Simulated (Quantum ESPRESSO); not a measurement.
# Complex bands of AlP (zinc blende type) under compression and tension, part 2 of 4

How does squeezing or stretching AlP (zinc blende type) change its quality as a tunnel barrier?

Quantum ESPRESSO 7.5; plane-wave DFT, PBE, GBRV ultrasoft pseudopotentials.

So far: Set-up; Ground state, a = 5.179 Å.

The structure was built from a prototype and need not be the compound's stable phase.

## (3) Complex band structure, a = 5.179 Å

Level of this step: complex band structure by pwcond; plane-wave DFT, PBE, GBRV ultrasoft pseudopotentials (Quantum ESPRESSO).

ikind = 0 solves one period of the crystal for all kz, real and complex, at each energy and k across. ewind and epsproj trim the two-dimensional plane-wave basis; nz1 sets the subslabs.

a0.cbs.in reads:

```
&inputcond
  outdir = './out'
  prefixl = 'a0.scf'
  band_file = 'a0.cbs'
  ikind = 0
  ewind = 4.0
  epsproj = 1e-05
  nz1 = 7
  energy0 = 4.0
  denergy = -0.1
/
3
  0.00000000 0.00000000 1.00000000
  0.50000000 0.00000000 1.00000000
  0.50000000 0.50000000 1.00000000
51
```

Launch:

```sh
OMP_NUM_THREADS=1 mpirun -n 4 pwcond.x -in a0.cbs.in > a0.cbs.out
```

What it wrote:

```text
[banner, memory and clock lines left out]
Program PWCOND v.7.5 starts

          URL

     ./out/a0.scf.save/

     IMPORTANT: XC functional enforced from input :
     Exchange-correlation= PBE
                           (   1   4   3   4   0   0   0)
     Any further DFT definition will be discarded
     Please, verify this is what you really want

     Reading collected, re-writing distributed wavefunctions

===== INPUT FILE containing the left lead =====

     GEOMETRY:

     lattice parameter (alat)  =       6.9204  a.u.
     the volume                =     468.7101 (a.u.)^3
     the cross section         =      47.8916 (a.u.)^2
     l of the unit cell        =       1.4142 (alat)
     number of atoms/cell      =            4
     number of atomic types    =            2

     crystal axes: (cart. coord. in units of alat)
               a(1) = (  1.0000  0.0000  0.0000 )
               a(2) = (  0.0000  1.0000  0.0000 )
               a(3) = (  0.0000  0.0000  1.4142 )

   Cartesian axes

     site n.     atom                  positions (alat units)
          1        Al     tau(  1)=(  0.0000  0.0000  1.4142  )
          2        P      tau(  2)=(  0.5000  0.0000  0.3536  )
          3        Al     tau(  3)=(  0.5000  0.5000  0.7071  )
          4        P      tau(  4)=(  0.0000  0.5000  1.0607  )

     nr1s                      =           27
     nr2s                      =           27
     nr3s                      =           40
     nr1sx                     =           27
     nr2sx                     =           27
     nr3sx                     =           40
     nr1                       =           32
     nr2                       =           32
     nr3                       =           45
     nr1x                      =           32
     nr2x                      =           32
     nr3x                      =           45

 _______________________________
  Radii of nonlocal spheres:

     type       ibeta     ang. mom.          radius (alat units)
       Al         1         0                    0.2773
       Al         2         1                    0.2773
       Al         3         2                    0.2773
       P          1         0                    0.2174
       P          2         0                    0.2174
       P          3         1                    0.2174
       P          4         1                    0.2174
       P          5         2                    0.2174
       P          6         2                    0.2174
----- General information -----

----- Complex band structure calculation -----

     nrx                       =           27
     nry                       =           27
     nz1                       =            7

     energy0               =         4.0E+00
     denergy               =        -1.0E-01
     nenergy               =         51
     ecut2d                =         4.0E+01
     ewind                 =         4.0E+00
     epsproj               =         1.0E-05

     number of k_|| points=    3
                       cryst. coord.
        k(    1) = (   0.0000000   0.0000000), wk =   0.3333333
        k(    2) = (   0.5000000   0.0000000), wk =   0.3333333
        k(    3) = (   0.5000000   0.5000000), wk =   0.3333333
----- Information about left lead -----

     nocros                   =            9
     noins                    =           45
     norb                     =           63
     norbf                    =           63
     nrz                      =           40

      iorb      type   ibeta   ang. mom.   m       position (alat)
        1        1       1        0        1   taunew(   1)=(  0.0000  0.0000  0.0000)
        2        1       2        1        1   taunew(   2)=(  0.0000  0.0000  0.0000)
        3        1       2        1        2   taunew(   3)=(  0.0000  0.0000  0.0000)
        4        1       2        1        3   taunew(   4)=(  0.0000  0.0000  0.0000)
        5        1       3        2        1   taunew(   5)=(  0.0000  0.0000  0.0000)
        6        1       3        2        2   taunew(   6)=(  0.0000  0.0000  0.0000)
        7        1       3        2        3   taunew(   7)=(  0.0000  0.0000  0.0000)
        8        1       3        2        4   taunew(   8)=(  0.0000  0.0000  0.0000)
        9        1       3        2        5   taunew(   9)=(  0.0000  0.0000  0.0000)
       10        2       1        0        1   taunew(  10)=(  0.5000  0.0000  0.3536)
       11        2       2        0        1   taunew(  11)=(  0.5000  0.0000  0.3536)
       12        2       3        1        1   taunew(  12)=(  0.5000  0.0000  0.3536)
       13        2       3        1        2   taunew(  13)=(  0.5000  0.0000  0.3536)
       14        2       3        1        3   taunew(  14)=(  0.5000  0.0000  0.3536)
       15        2       4        1        1   taunew(  15)=(  0.5000  0.0000  0.3536)
       16        2       4        1        2   taunew(  16)=(  0.5000  0.0000  0.3536)
       17        2       4        1        3   taunew(  17)=(  0.5000  0.0000  0.3536)
       18        2       5        2        1   taunew(  18)=(  0.5000  0.0000  0.3536)
       19        2       5        2        2   taunew(  19)=(  0.5000  0.0000  0.3536)
       20        2       5        2        3   taunew(  20)=(  0.5000  0.0000  0.3536)
       21        2       5        2        4   taunew(  21)=(  0.5000  0.0000  0.3536)
       22        2       5        2        5   taunew(  22)=(  0.5000  0.0000  0.3536)
       23        2       6        2        1   taunew(  23)=(  0.5000  0.0000  0.3536)
       24        2       6        2        2   taunew(  24)=(  0.5000  0.0000  0.3536)
       25        2       6        2        3   taunew(  25)=(  0.5000  0.0000  0.3536)
       26        2       6        2        4   taunew(  26)=(  0.5000  0.0000  0.3536)
       27        2       6        2        5   taunew(  27)=(  0.5000  0.0000  0.3536)
       28        1       1        0        1   taunew(  28)=(  0.5000  0.5000  0.7071)
       29        1       2        1        1   taunew(  29)=(  0.5000  0.5000  0.7071)
       30        1       2        1        2   taunew(  30)=(  0.5000  0.5000  0.7071)
       31        1       2        1        3   taunew(  31)=(  0.5000  0.5000  0.7071)
       32        1       3        2        1   taunew(  32)=(  0.5000  0.5000  0.7071)
       33        1       3        2        2   taunew(  33)=(  0.5000  0.5000  0.7071)
       34        1       3        2        3   taunew(  34)=(  0.5000  0.5000  0.7071)
       35        1       3        2        4   taunew(  35)=(  0.5000  0.5000  0.7071)
       36        1       3        2        5   taunew(  36)=(  0.5000  0.5000  0.7071)
       37        2       1        0        1   taunew(  37)=(  0.0000  0.5000  1.0607)
       38        2       2        0        1   taunew(  38)=(  0.0000  0.5000  1.0607)
       39        2       3        1        1   taunew(  39)=(  0.0000  0.5000  1.0607)
       40        2       3        1        2   taunew(  40)=(  0.0000  0.5000  1.0607)
       41        2       3        1        3   taunew(  41)=(  0.0000  0.5000  1.0607)
       42        2       4        1        1   taunew(  42)=(  0.0000  0.5000  1.0607)
       43        2       4        1        2   taunew(  43)=(  0.0000  0.5000  1.0607)
       44        2       4        1        3   taunew(  44)=(  0.0000  0.5000  1.0607)
       45        2       5        2        1   taunew(  45)=(  0.0000  0.5000  1.0607)
       46        2       5        2        2   taunew(  46)=(  0.0000  0.5000  1.0607)
       47        2       5        2        3   taunew(  47)=(  0.0000  0.5000  1.0607)
       48        2       5        2        4   taunew(  48)=(  0.0000  0.5000  1.0607)
       49        2       5        2        5   taunew(  49)=(  0.0000  0.5000  1.0607)
       50        2       6        2        1   taunew(  50)=(  0.0000  0.5000  1.0607)
       51        2       6        2        2   taunew(  51)=(  0.0000  0.5000  1.0607)
       52        2       6        2        3   taunew(  52)=(  0.0000  0.5000  1.0607)
       53        2       6        2        4   taunew(  53)=(  0.0000  0.5000  1.0607)
       54        2       6        2        5   taunew(  54)=(  0.0000  0.5000  1.0607)
       55        1       1        0        1   taunew(  55)=(  0.0000  0.0000  1.4142)
       56        1       2        1        1   taunew(  56)=(  0.0000  0.0000  1.4142)
       57        1       2        1        2   taunew(  57)=(  0.0000  0.0000  1.4142)
       58        1       2        1        3   taunew(  58)=(  0.0000  0.0000  1.4142)
       59        1       3        2        1   taunew(  59)=(  0.0000  0.0000  1.4142)
       60        1       3        2        2   taunew(  60)=(  0.0000  0.0000  1.4142)
       61        1       3        2        3   taunew(  61)=(  0.0000  0.0000  1.4142)
       62        1       3        2        4   taunew(  62)=(  0.0000  0.0000  1.4142)
       63        1       3        2        5   taunew(  63)=(  0.0000  0.0000  1.4142)
    k slab    z(k)  z(k+1)     crossing(iorb=1,norb)
    1   0.0000 0.0354 0.0354   111111111000000000000000000000000000000000000000000000000000000
    2   0.0354 0.0707 0.0354   111111111000000000000000000000000000000000000000000000000000000
    3   0.0707 0.1061 0.0354   111111111000000000000000000000000000000000000000000000000000000
    4   0.1061 0.1414 0.0354   111111111111111111111111111000000000000000000000000000000000000
    5   0.1414 0.1768 0.0354   111111111111111111111111111000000000000000000000000000000000000
    6   0.1768 0.2121 0.0354   111111111111111111111111111000000000000000000000000000000000000
    7   0.2121 0.2475 0.0354   111111111111111111111111111000000000000000000000000000000000000
    8   0.2475 0.2828 0.0354   111111111111111111111111111000000000000000000000000000000000000
    9   0.2828 0.3182 0.0354   000000000111111111111111111000000000000000000000000000000000000
   10   0.3182 0.3536 0.0354   000000000111111111111111111000000000000000000000000000000000000
   11   0.3536 0.3889 0.0354   000000000111111111111111111000000000000000000000000000000000000
   12   0.3889 0.4243 0.0354   000000000111111111111111111000000000000000000000000000000000000
   13   0.4243 0.4596 0.0354   000000000111111111111111111111111111000000000000000000000000000
   14   0.4596 0.4950 0.0354   000000000111111111111111111111111111000000000000000000000000000
   15   0.4950 0.5303 0.0354   000000000111111111111111111111111111000000000000000000000000000
   16   0.5303 0.5657 0.0354   000000000111111111111111111111111111000000000000000000000000000
   17   0.5657 0.6010 0.0354   000000000111111111111111111111111111000000000000000000000000000
   18   0.6010 0.6364 0.0354   000000000000000000000000000111111111000000000000000000000000000
   19   0.6364 0.6718 0.0354   000000000000000000000000000111111111000000000000000000000000000
   20   0.6718 0.7071 0.0354   000000000000000000000000000111111111000000000000000000000000000
   21   0.7071 0.7425 0.0354   000000000000000000000000000111111111000000000000000000000000000
   22   0.7425 0.7778 0.0354   000000000000000000000000000111111111000000000000000000000000000
   23   0.7778 0.8132 0.0354   000000000000000000000000000111111111000000000000000000000000000
   24   0.8132 0.8485 0.0354   000000000000000000000000000111111111111111111111111111000000000
   25   0.8485 0.8839 0.0354   000000000000000000000000000111111111111111111111111111000000000
   26   0.8839 0.9192 0.0354   000000000000000000000000000111111111111111111111111111000000000
   27   0.9192 0.9546 0.0354   000000000000000000000000000111111111111111111111111111000000000
   28   0.9546 0.9899 0.0354   000000000000000000000000000111111111111111111111111111000000000
   29   0.9899 1.0253 0.0354   000000000000000000000000000000000000111111111111111111000000000
   30   1.0253 1.0607 0.0354   000000000000000000000000000000000000111111111111111111000000000
   31   1.0607 1.0960 0.0354   000000000000000000000000000000000000111111111111111111000000000
   32   1.0960 1.1314 0.0354   000000000000000000000000000000000000111111111111111111000000000
   33   1.1314 1.1667 0.0354   000000000000000000000000000000000000111111111111111111111111111
   34   1.1667 1.2021 0.0354   000000000000000000000000000000000000111111111111111111111111111
   35   1.2021 1.2374 0.0354   000000000000000000000000000000000000111111111111111111111111111
   36   1.2374 1.2728 0.0354   000000000000000000000000000000000000111111111111111111111111111
   37   1.2728 1.3081 0.0354   000000000000000000000000000000000000111111111111111111111111111
   38   1.3081 1.3435 0.0354   000000000000000000000000000000000000000000000000000000111111111
   39   1.3435 1.3789 0.0354   000000000000000000000000000000000000000000000000000000111111111
   40   1.3789 1.4142 0.0354   000000000000000000000000000000000000000000000000000000111111111
 ngper, shell number =          145          23
 ngper, n2d =          145         120
---  E-Ef =    4.0000000  k =    0.0000000   0.0000000
---  ie =          1  ik =          1
 Nchannels of the left tip =            2
 Right moving states:
   k1(2pi/a)   k2(2pi/a)   E-Ef (eV)
  -0.2655411  -0.0000000   4.0000000
   0.4829785  -0.0000000   4.0000000
 Left moving states:
   k1(2pi/a)   k2(2pi/a)   E-Ef (eV)
   0.2655426  -0.0000000   4.0000000
  -0.4829797   0.0000000   4.0000000

---  E-Ef =    3.9000000  k =    0.0000000   0.0000000
---  ie =          2  ik =          1
 Nchannels of the left tip =            2
 Right moving states:
   k1(2pi/a)   k2(2pi/a)   E-Ef (eV)
  -0.2870139  -0.0000000   3.9000000
   0.4692868  -0.0000000   3.9000000
 Left moving states:
   k1(2pi/a)   k2(2pi/a)   E-Ef (eV)
   0.2870155  -0.0000000   3.9000000
  -0.4692880   0.0000000   3.9000000
[... further energies and points left out ...]
---  E-Ef =   -0.9000000  k =    0.5000000   0.5000000
---  ie =         50  ik =          3
 Nchannels of the left tip =            0
 Right moving states:
   k1(2pi/a)   k2(2pi/a)   E-Ef (eV)
 Left moving states:
   k1(2pi/a)   k2(2pi/a)   E-Ef (eV)

---  E-Ef =   -1.0000000  k =    0.5000000   0.5000000
---  ie =         51  ik =          3
 Nchannels of the left tip =            0
 Right moving states:
   k1(2pi/a)   k2(2pi/a)   E-Ef (eV)
 Left moving states:
   k1(2pi/a)   k2(2pi/a)   E-Ef (eV)

Note: The following floating-point exceptions are signalling: IEEE_UNDERFLOW_FLAG IEEE_DENORMAL
Note: The following floating-point exceptions are signalling: IEEE_UNDERFLOW_FLAG IEEE_DENORMAL
Note: The following floating-point exceptions are signalling: IEEE_UNDERFLOW_FLAG IEEE_DENORMAL
Note: The following floating-point exceptions are signalling: IEEE_UNDERFLOW_FLAG IEEE_DENORMAL
```

Wall time 1.8 min (4 MPI ranks of Intel Xeon at 2.70GHz, shared host); peak memory 0.28 GiB; 7.3 min of CPU time.

Numbers from this step:

```
peak of the smallest κ at the zone centre : 0.215 Å⁻¹
energy of the peak at the zone centre     : 0.9 eV
peak of the smallest κ at (1/2, 0)        : 0.257 Å⁻¹
```

K across = (0, 0) in the cell's reciprocal vectors; values within 0.0025 1/Å of each other count once, columns are sorted by size at each energy, a dash where no further value was kept. The Im kz of the slowest decaying states by energy, zero at the highest filled level of the SCF mesh:

```csv
energy (eV),decay 1 (Å⁻¹),decay 2 (Å⁻¹),decay 3 (Å⁻¹)
-1.00,0.621,0.958,1.66
-0.80,0.592,0.929,1.65
-0.70,0.577,0.914,1.64
-0.50,0.546,0.883,1.62
-0.30,0.514,0.851,1.60
-0.10,0.48,0.817,1.59
0.00,0.008,0.462,-
0.20,0.112,0.156,0.423
0.40,0.154,0.212,0.381
0.60,0.184,0.25,0.332
0.70,0.196,0.265,0.305
0.90,0.215,0.24,0.29
1.10,0.148,0.231,0.308
1.20,0.062,0.237,0.316
1.40,0.248,0.328,0.501
1.60,0.256,0.336,0.443
1.80,0.261,0.342,0.378
1.90,0.263,0.341,0.344
2.10,0.254,0.266,0.345
2.30,0.121,0.266,0.345
2.40,0.266,0.343,1.35
2.60,0.263,0.339,1.33
2.80,0.259,0.333,1.31
3.00,0.253,0.324,1.29
3.10,0.249,0.318,1.28
3.30,0.239,0.306,1.26
3.50,0.227,0.29,1.24
3.70,0.213,0.272,1.21
3.80,0.204,0.261,1.20
4.00,0.184,0.236,1.18
```

K across = (1/2, 0) in the cell's reciprocal vectors; values within 0.0025 1/Å of each other count once, columns are sorted by size at each energy, a dash where no further value was kept. The Im kz of the slowest decaying states by energy, zero at the highest filled level of the SCF mesh:

```csv
energy (eV),decay 1 (Å⁻¹),decay 2 (Å⁻¹),decay 3 (Å⁻¹)
-1.00,0.174,1.12,1.99
-0.80,0.067,0.279,1.09
-0.50,0.145,0.494,1.06
-0.30,0.175,0.549,1.03
0.00,0.207,0.594,0.998
0.20,0.222,0.611,0.972
0.40,0.234,0.621,0.946
0.70,0.247,0.628,0.905
0.90,0.253,0.628,0.877
1.10,0.256,0.625,0.848
1.40,0.257,0.616,0.803
1.60,0.255,0.607,0.772
1.90,0.248,0.59,0.723
2.10,0.239,0.577,0.688
2.30,0.228,0.562,0.652
2.60,0.205,0.536,0.593
2.80,0.183,0.516,0.55
3.00,0.154,0.494,0.502
3.30,0.075,0.419,0.457
3.50,0.349,0.429,1.65
3.80,0.176,0.381,1.62
4.00,0.031,0.344,1.60
```

K across = (1/2, 1/2) in the cell's reciprocal vectors; values within 0.0025 1/Å of each other count once, columns are sorted by size at each energy, a dash where no further value was kept. Table of Im kz of the slowest decaying states by energy, zero at the highest filled level of the SCF mesh:

```csv
energy (eV),decay 1 (Å⁻¹),decay 2 (Å⁻¹),decay 3 (Å⁻¹)
-1.00,0.264,0.288,2.05
-0.90,0.264,0.292,2.04
-0.70,0.263,0.297,2.03
-0.60,0.261,0.298,2.02
-0.50,0.258,0.299,2.01
-0.30,0.251,0.3,2.00
-0.20,0.247,0.299,1.99
-0.10,0.241,0.298,1.98
0.00,0.235,0.297,1.98
0.10,0.228,0.295,1.97
0.20,0.221,0.293,1.96
0.40,0.203,0.286,1.95
0.50,0.192,0.283,1.94
0.60,0.181,0.278,1.93
0.80,0.152,0.268,1.92
0.90,0.134,0.262,1.91
1.00,0.112,0.256,1.90
1.20,0.035,0.241,1.89
1.30,0.233,1.88,2.03
1.40,0.223,1.87,2.02
1.60,0.202,1.85,2.01
1.70,0.19,1.85,2.01
1.80,0.177,1.84,2
2.00,0.144,1.82,1.99
2.10,0.123,1.81,1.98
2.20,0.097,1.81,1.98
2.40,1.79,1.96,2.08
2.50,1.78,1.96,2.07
2.60,1.77,1.95,2.06
2.80,1.76,1.94,2.05
2.90,1.75,1.93,2.04
3.10,1.73,1.92,2.02
3.20,1.73,1.91,2.01
3.30,1.72,1.90,1.91
3.50,1.7,1.89,1.89
3.60,1.69,1.88,1.89
3.70,1.68,1.87,1.88
3.90,1.67,1.86,1.86
4.00,1.66,1.85,1.86
```

## (4) Self-consistent run, a = 5.262 Å

a1.scf.in reads:

```
&control
  prefix = 'a1.scf'
  outdir = './out'
  pseudo_dir = './pseudo'
  calculation = 'scf'
  tprnfor = .true.
/
&system
  ibrav = 0
  nat = 4
  ntyp = 2
  ecutwfc = 40
  ecutrho = 200
  occupations = 'fixed'
  nbnd = 12
/
&electrons
  conv_thr = 1e-09
  mixing_beta = 0.6
  electron_maxstep = 120
/
ATOMIC_SPECIES
  Al  26.9815  al_pbe_v1.uspp.F.UPF
  P   30.9738  p_pbe_v1.5.uspp.F.UPF
CELL_PARAMETERS angstrom
  3.72079588260361 0.00000000000000 0.00000000000000
  0.00000000000000 3.72079588260361 0.00000000000000
  0.00000000000000 0.00000000000000 5.26200000000000
ATOMIC_POSITIONS crystal
  Al  0.000000000000 0.000000000000 0.000000000000
  P   0.500000000000 0.000000000000 0.250000000000
  Al  0.500000000000 0.500000000000 0.500000000000
  P   0.000000000000 0.500000000000 0.750000000000
K_POINTS automatic
  6 6 6 0 0 0
```

Launch:

```sh
OMP_NUM_THREADS=1 mpirun -n 4 pw.x -nk 4 -in a1.scf.in > a1.scf.out
```

What it wrote:

```text
[banner, memory and clock lines left out]
Program PWSCF v.7.5 starts
[...]
Message from routine setup:
[...]
number of electrons       =        16.00
     number of Kohn-Sham states=           12
     kinetic-energy cutoff     =      40.0000  Ry
     charge density cutoff     =     200.0000  Ry
[...]
number of k points=    40
[...]
Dense  grid:    23493 G-vectors     FFT dimensions: (  32,  32,  45)
[...]
Starting wfcs are   16 randomized atomic wfcs
[...]
estimated scf accuracy    <       0.19264029 Ry
[...]
estimated scf accuracy    <       0.01281652 Ry
[...]
estimated scf accuracy    <       0.00151873 Ry
[...]
estimated scf accuracy    <       0.00006254 Ry
[...]
estimated scf accuracy    <       0.00000724 Ry
[...]
estimated scf accuracy    <       0.00000035 Ry
[...]
estimated scf accuracy    <       0.00000003 Ry
[...]
estimated scf accuracy    <       0.00000001 Ry
[...]
highest occupied, lowest unoccupied level (ev):     6.1340    7.4740
!    total energy              =     -44.60317526 Ry
     estimated scf accuracy    <          1.3E-10 Ry
[...]
one-electron contribution =       8.92671970 Ry
     hartree contribution      =       3.41329281 Ry
     xc contribution           =     -20.75088786 Ry
     ewald contribution        =     -36.19229991 Ry
     convergence has been achieved in   9 iterations
[...]
Total force =     0.000004     Total SCF correction =     0.000004
[...]
```

Elapsed: 7 s, on 4 MPI ranks; peak memory 0.33 GiB.

This step gave:

| Item | Value |
| --- | --- |
| free energy | -606.8571 eV |
| valence top, on the run's zero | 6.134 eV |
| conduction bottom, on the run's zero | 7.474 eV |
| gap by band count | 1.340 eV |

(Continued in part 3 of 4.)

[Logs are printed without paths, hosts, clocks, repeated set-up lines and the standing remarks that a program may print on its own settings, such as how far it seeks lower states.]

[Hosts, paths, dates, database ids (printed as entryN), source tags and the programs' standing remarks are cut or masked in the printed files.]

[Maps of the electrostatic potential energy from the unnamed code leave out the sawtooth potential of an applied field or a dipole correction, so their vacuum need not be flat; planar profiles and work functions include it.]
